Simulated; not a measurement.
Records of electronic-structure calculations.

```cif
data_zn2sns4
_symmetry_space_group_name_H-M 'Cmmm'
_symmetry_Int_Tables_number 65
_cell_length_a 7.3269
_cell_length_b 10.3678
_cell_length_c 3.6550
_cell_angle_alpha 90.000
_cell_angle_beta 90.000
_cell_angle_gamma 90.000
_cell_volume 277.64
loop_
_atom_site_label
_atom_site_type_symbol
_atom_site_symmetry_multiplicity
_atom_site_Wyckoff_symbol
_atom_site_fract_x
_atom_site_fract_y
_atom_site_fract_z
_atom_site_occupancy
Sn1 Sn 2 a 0.00000 0.00000 0.00000 1
Zn1 Zn 4 f 0.25000 0.25000 0.50000 1
S1 S 4 h 0.75268 0.00000 0.50000 1
S2 S 4 i 0.50000 0.74553 0.00000 1
_calc_subject 'Zn2SnS4, from a guessed structure to a relaxed one'
_calc_method 'DFT, PBE, plane-wave PAW, files of the set soft_1, scalar-relativistic, no spin, cell and ions relaxed at zero pressure; PAW set soft_1'
_calc_program 'unnamed code'
_calc_settings 'cutoff 420 eV, 4×4×7 k-mesh, Fermi-Dirac occupations, smearing width 0.05 eV, PAW set soft 1'
_calc_cost '1 run, 14 s in all on 4 threads of Arm Neoverse V2, shared host (the runs of this entry)'
_calc_space_group_relaxed 'Cmmm'
_calc_conventional_cell 'a = 7.327, b = 10.368, c = 3.655 Å; α = 90.0°, β = 90.0°, γ = 90.0°'
_calc_volume_per_atom '19.83 Å³ (guess 24.14)'
```

[Logs are printed without paths, hosts, clocks, repeated set-up lines and the standing remarks that a program may print on its own settings, such as how far it seeks lower states.]

[Hosts, paths, dates, database ids (printed as entryN), source tags and the programs' standing remarks are cut or masked in the printed files.]
